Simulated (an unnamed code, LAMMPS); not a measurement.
# Hybrid functionals on glassy CaAl2SiO6 (130 atoms), part 2 of 2

Wanted: a ladder of functionals for glassy CaAl2SiO6 (130 atoms) at one geometry.

unnamed code; Kohn-Sham DFT, PBE, PAW (set soft_2), plane waves.

The cell: 26 Al, 13 Ca, 78 O and 13 Si. The quench rate of 20 K/ps far exceeds what a furnace or splat quench reaches. The network of bonds at the start is that of the classical potential that made the cell. The Brillouin zone is sampled at Γ only, in a cell whose shortest periodic width is 12 Å.

So far. Step 8 (Functional PBEsol): Forces differ from the reference by 42 meV/Å r.m.s., 3.9 % of their size; the pressure by -3.4 GPa and the gap by -0.081 eV. It took 6.7 s and 10 cycles; the reference's time can't be set against it, since the two runs asked for unlike analyses. Step 9 (Functional B3LYP): Forces differ from the reference by 154 meV/Å r.m.s., 14 % of their size; the pressure by -2.6 GPa and the gap by +1.9 eV.

### 11. What the reference run shows

With the settings judged, the reference run is read for its physics.

Length of the force by element:

```
element  coordination  atoms  mean length of the force (eV/Å)  spread   least  most
     Al           all     26                             1.81   0.689   0.636  3.27
     Ca           all     13                            0.643   0.349  0.0912  1.48
      O           all     78                             1.68    0.84   0.271  4.25
     Si           all     13                             2.28   0.716    1.48  4.11
```

Löwdin charges by element (they lack the spilled electrons, 0.066 e an atom on average):

```
element  coordination  atoms  mean charge (e)  spread  least    most
     Al           all     26             1.29  0.0503   1.16    1.41
     Ca           all     13             1.80  0.0235   1.75    1.83
      O           all     78           -0.901  0.0689  -1.12  -0.784
     Si           all     13             1.70  0.0388   1.62    1.76
```

Density of states as counts of states in windows of 1 eV (from the Fermi level), total and the larger projections:

```
from (eV)  to (eV)  total   O p  Al p   O s
      -18      -17   53.4   0.4   4.8  41.5
      -17      -16   28.8   0.2   2.8  23.2
      -16      -15    6.2   0.1   0.5   5.0
      -15      -11    0.0   0.0   0.0   0.0
      -11      -10    1.0   0.7   0.0   0.1
      -10       -9    5.0   3.4   0.0   0.3
       -9       -8    4.1   2.9   0.1   0.2
       -8       -7   18.7  13.6   0.7   0.8
       -7       -6   31.2  23.8   1.3   0.7
       -6       -5   41.9  32.9   2.8   1.1
       -5       -4   68.2  56.0   5.1   1.8
       -4       -3   79.2  69.5   3.9   1.5
       -3       -2   89.8  82.8   2.2   0.9
       -2       -1   90.9  86.0   1.4   0.5
       -1        0   37.4  35.7   0.5   0.2
        0        1    0.6   0.6   0.0   0.0
        1        3    0.0   0.0   0.0   0.0
        3        4    2.0   0.0   0.1   0.5
        4        5   21.9   1.3   1.7   1.1
```

The curve was stored every 0.100 eV, coarse against its broadening of 0.08 eV, so these counts are rough.

With fixed occupations the program's Fermi level is the highest filled level; weight inside the gap is the broadening of levels at its edges.

Between -26 and -18 eV lie 146 more states.

The levels nearest the highest filled one (over half full), pooled over k-points and spins:

```
level less the highest filled one (eV)  occupation
                                -0.422           2
                                -0.352           2
                                -0.264           2
                                -0.170           2
                               -0.0687           2
                                     0           2
                                  3.39           0
                                  4.32           0
                                  4.45           0
                                  4.61           0
                                  4.70           0
                                  4.74           0
```

Valence density in the bc plane at fractional x = 0.194, with atoms of Al and Ca and O and Si within 0.2 Å of it. It is the smooth field of the valence electrons, not physical close to the nuclei.

Ten steps, logarithmic in the rise over the least value, from '0' (0.0 e/Å³) to '9' (6.6 e/Å³), each cell a mean:
```
000135553211223322467653224555310
001358985322344333589974112332100
112468985212345433589864212221100
233356653111234322355532234542111
333224321000112211122211357874212
233345431000001222221101358985311
123578752100001222221100246654211
013589973100000111111000012221100
112478853100000111000000000000111
642234433321112221100000000001356
863112367763234553210000000002689
973111589985335664210000000113689
642111479974234554211000011222467
211111235542112322222211112322112
001111111110111222456542222321100
122221100001122223589964212221000
234432111111233223589974212211001
245432233322344322356643222211001
234322456543333322222211122210001
222222467753222222211110011110011
111111356542112333222110001111111
110000122221122333222110012343321
000000011111223221122110124676421
000011221111222211233221134687521
```
Columns run along b (11.8 Å), rows up along c (11.8 Å). Atoms in or near the plane, at fractional coordinates: Al at (0.76, 0.92), Al at (0.53, 0.80), Al at (0.52, 0.03), Ca at (0.27, 0.50), Ca at (0.98, 0.53), O at (0.62, 0.92), O at (0.17, 0.68), O at (0.62, 0.32), O at (0.18, 0.90), Si at (0.11, 0.80).

Electrostatic potential energy in the bc plane at fractional x = 0.194, with atoms of Al and Ca and O and Si within 0.2 Å of it. With pseudopotentials it is smooth inside the atoms' cores, unlike the true potential.

Ten even steps from '0' (-38 eV) to '9' (11 eV), each cell a mean:
```
999998777788998755555686556778999
999972137889998887710045676689999
998761028999998877631255666689999
973113589999998656556887667899999
850001799999998567757999984259999
862004799999998656668999983038999
987642489999999877789999998689999
999820059999999999999999999999999
889952479999999999999999999999888
468999887788999999999999999998753
037898742147899889999999999997400
037888610005897568889999999997400
368998620026898765678999999998742
889999875568898755568999999999888
999999988889998765676798777899999
999999999999999888720156555689999
998778999999989999820156565689999
987666899998778899986787556789999
987667887887667899999998888899999
998778974588778999999999999999999
999999998899999998999999999999888
999999999999999876689999999999888
999999999999998666668999999857899
999999988889998667657998888635899
```
Columns run along b (11.8 Å; values clipped at the 3rd and 97th percentile), rows up along c (11.8 Å). Atoms in or near the plane, at fractional coordinates: Al at (0.76, 0.92), Al at (0.53, 0.80), Al at (0.52, 0.03), Ca at (0.27, 0.50), Ca at (0.98, 0.53), O at (0.62, 0.92), O at (0.17, 0.68), O at (0.62, 0.32), O at (0.18, 0.90), Si at (0.11, 0.80).

Mean Löwdin charges: Al +1.29, Ca +1.80, O -0.90, Si +1.70 e (they miss 1.2 % of the electrons, so they add up to more than the cell's charge).

### 12. Structure statistics

These statistics describe the geometry on which the runs were made.

Density 2.90 g/cm³, 12.50 Å³ an atom.

Pair distribution functions g(r), in bins of 0.2 Å:

```
r (Å)  total   O-O  O-Al  O-Ca  O-Si  Al-Al  Al-Ca
 1.50   0.65  0.00  0.00  0.00  5.45   0.00   0.00
 1.70   2.79  0.00  7.98  0.00  7.35   0.00   0.00
 1.90   0.62  0.00  2.57  0.00  0.00   0.00   0.00
 2.10   0.09  0.00  0.38  0.00  0.00   0.00   0.00
 2.30   0.37  0.00  0.19  2.69  0.00   0.00   0.00
 2.50   0.86  1.34  0.10  2.91  0.00   0.00   0.00
 2.70   1.55  3.44  0.26  1.48  0.17   1.32   0.00
 2.90   1.19  2.20  0.49  1.00  0.00   2.87   0.22
 3.10   1.16  1.20  0.43  0.59  0.51   3.81   2.38
 3.30   0.96  0.76  0.70  0.63  0.86   1.05   2.46
 3.50   1.00  0.68  1.17  0.83  0.97   0.63   2.96
 3.70   0.90  0.48  1.12  0.71  1.39   0.68   1.69
 3.90   0.99  0.55  1.44  0.88  1.63   0.26   1.52
 4.10   1.01  0.58  1.59  0.99  1.85   0.57   0.56
 4.30   1.07  0.77  1.60  0.69  1.58   0.92   0.42
 4.50   0.98  0.89  1.19  1.23  0.95   0.85   0.75
 4.70   1.03  1.21  0.85  1.56  0.55   0.88   0.61
 4.90   1.01  1.47  0.58  1.44  0.53   0.64   0.48
 5.10   0.99  1.44  0.62  1.18  0.66   0.65   0.59
 5.30   1.01  1.29  0.66  0.84  0.98   1.09   1.09
 5.50   0.96  1.05  0.88  0.70  0.99   1.13   0.88
 5.70   0.96  0.81  0.90  0.96  1.08   1.35   1.41
```

A closer look about O92, which bears the longest force: 13 atoms, nearest first, numbered in the order of the input, with positions taken from that point.

```
 atom      x      y      z  distance (Å)  Löwdin charge (e)     Fx     Fy  Fz (eV/Å)
  O92   0.00   0.00   0.00          0.00              -0.97   1.38   1.54      -3.72
Si122  -0.41  -0.39   1.41          1.52               1.70  -1.14  -0.51       0.81
 Ca30   1.26  -1.11  -1.52          2.27               1.80  -0.07   0.06      -0.01
  O52   0.39   0.62   2.36          2.47              -0.88   1.23   1.91       1.24
  O98  -0.01  -1.86   1.66          2.50              -0.84  -0.01  -1.97       0.90
  O80  -0.71   1.25  -2.22          2.64              -0.84  -0.54  -0.54      -0.73
 O107  -2.10  -0.49   1.59          2.68              -0.80   0.66  -0.30       0.55
Si119  -2.00   0.36  -1.90          2.78               1.70  -1.12   1.56       1.45
 Ca29   2.11   1.64   1.06          2.87               1.82  -0.25  -0.91      -0.28
  O42  -1.98  -1.24  -1.72          2.90              -0.88  -0.10  -0.56      -1.43
  O58   2.16   1.52  -1.29          2.94              -0.95  -0.55   0.19       0.97
 O113  -2.76   0.98  -0.58          2.99              -0.83  -0.63   0.69       0.06
  Al1   0.75   2.10  -2.15          3.10               1.27   1.37  -0.69      -1.11
```

### 13. Summary of results

```
free energy per atom                             : -694.5451 eV/atom
pressure                                         : 6.895 GPa
r.m.s. force component                           : 1.079 eV/Å
gap (highest filled to lowest empty level) : 3.391 eV
wall time of the 7 DFT runs                      : 3.4 min
```

In order of size, the gap is 3.22 eV (LDA), 3.31 eV (PBEsol), 3.39 eV (PBE), 3.93 eV (r2SCAN), 4.97 eV (HSE06), 5.33 eV (B3LYP) and 5.73 eV (PBE0). Among the changes of functional, dispersion, potentials or spin set against this reference, functional B3LYP moves the forces most, by 154 meV/Å r.m.s. (14 %). The gap changes by +1.58 eV with HSE06.

The highest filled and lowest empty levels differ by 3.39 eV (at Γ alone); a semilocal functional tends to put such gaps too low. In a disordered cell it changes from sample to sample, and tail or defect levels can set it.

Caveats: The force components of 1.1 eV/Å r.m.s. hold both thermal displacement and the mismatch between the potential that made the cell and DFT. The stress is far from hydrostatic: its diagonal is 4.6, 7.6, 8.4 GPa, compression counted positive. The pressure of 6.9 GPa is that of one thermal frame, in which the classical model's bond lengths enter as well as the volume, without the kinetic term.

Against the measurements quoted at the start:

```
             quantity  measured  this cell  difference             method of the measurement
nearest Si–O distance     1.6 Å     1.61 Å      +0.6 %  high-energy XRD, Gaussian fit to PDF
nearest Al–O distance    1.75 Å     1.74 Å      -0.6 %  high-energy XRD, Gaussian fit to PDF
nearest Ca–O distance    2.34 Å     2.41 Å      +3.0 %  high-energy XRD, Gaussian fit to PDF
```

The cell differs from the measured distances by up to 3.0 %. Distances of this cell are positions of the first main peak of g(r), or bond means where the peak is narrow; means over all bonds within a cutoff lie farther out for broad shells. The network comes from the model that made the cell; DFT did not move the atoms, so distances and counts test that model. Our coordination numbers hang on a cutoff, and experiments count neighbours in their own ways.

Measured cost of this study's runs, whether or not they are used above (CaAl2SiO6, 130 atoms):

| program | run | level | k-mesh | cutoff | hardware | wall time |
| --- | --- | --- | --- | --- | --- | --- |
| unnamed code | SCF and DOS | PBE | 1×1×1 | 420 eV | 1 × NVIDIA H100 80GB HBM3 with 5 threads of AMD EPYC 7R13 (Zen 3), shared host | 4.3 s |
| unnamed code | SCF and DOS | HSE06 | 1×1×1 | 420 eV | 1 × NVIDIA H100 80GB HBM3 with 5 threads of AMD EPYC 7R13 (Zen 3), shared host | 68 s |
| unnamed code | SCF and DOS | r2SCAN | 1×1×1 | 500 eV | 1 × NVIDIA H100 80GB HBM3 with 5 threads of AMD EPYC 7R13 (Zen 3), shared host | 5.7 s |
| unnamed code | SCF and DOS | LDA | 1×1×1 | 420 eV | 1 × NVIDIA H100 80GB HBM3 with 5 threads of AMD EPYC 7R13 (Zen 3), shared host | 5.9 s |
| unnamed code | SCF and DOS | PBE0 | 1×1×1 | 420 eV | 1 × NVIDIA H100 80GB HBM3 with 5 threads of AMD EPYC 7R13 (Zen 3), shared host | 48 s |
| unnamed code | SCF and DOS | PBEsol | 1×1×1 | 420 eV | 1 × NVIDIA H100 80GB HBM3 with 5 threads of AMD EPYC 7R13 (Zen 3), shared host | 6.7 s |
| unnamed code | SCF and DOS | B3LYP | 1×1×1 | 420 eV | 1 × NVIDIA H100 80GB HBM3 with 5 threads of AMD EPYC 7R13 (Zen 3), shared host | 63 s |

[Logs are printed without paths, hosts, clocks, repeated set-up lines and the standing remarks that a program may print on its own settings, such as how far it seeks lower states.]

[Hosts, paths, dates, database ids (printed as entryN), source tags and the programs' standing remarks are cut or masked in the printed files.]
